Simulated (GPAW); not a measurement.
Computed results, one entry a study.

## STM contrast on Li/Ta(100)

The cell holds 6 atoms: 5 Ta and 1 Li. Cell: a = 3.310 Å, b = 3.310 Å, c = 26.697 Å, α = 90.0°, β = 90.0°, γ = 90.0°. Vacuum lies along c.

- method: GPAW, PAW setups; slab in vacuum (and 1 further level or step)
- program: GPAW 26.7.0
- settings of one run: mode pw, cutoff 400 eV, PBE, k mesh (10, 10), fermi-dirac smearing, smearing width 0.1 eV, nbands 300, dipole on, probe 6.8 Å, height 3.5 Å, STM (-0.5, 0.5) V
- cost: 2 runs, 75 min in all on 1 thread of Arm Neoverse V1, shared host (the runs of this entry)
- notes: The images are of Tersoff-Hamann type: an s-wave tip, no tip-sample forces, heights closer than in a microscope. The in-plane lattice was kept as typed, which isn’t the functional’s own and leaves some strain; spin-orbit coupling and temperature are left out.
- work function, upper and lower face: 3.059 and 3.966 eV
- dipole along the normal: 0.0549 e Å
- corrugation at -0.5 V: 0.0363 Å
- corrugation at 0.5 V: 0.226 Å

The corrugation at constant current is largest at 0.5 V, where the tip height varies by 0.23 Å over the cell. Negative sample bias images filled states, positive bias empty ones. The two faces differ by 0.91 eV, the step that the slab's dipole makes (e p/(ε0 A) gives 0.91 eV), so the dipole layer is needed.

[Hosts, paths, dates, database ids (printed as entryN), source tags and the programs' standing remarks are cut or masked in the printed files.]
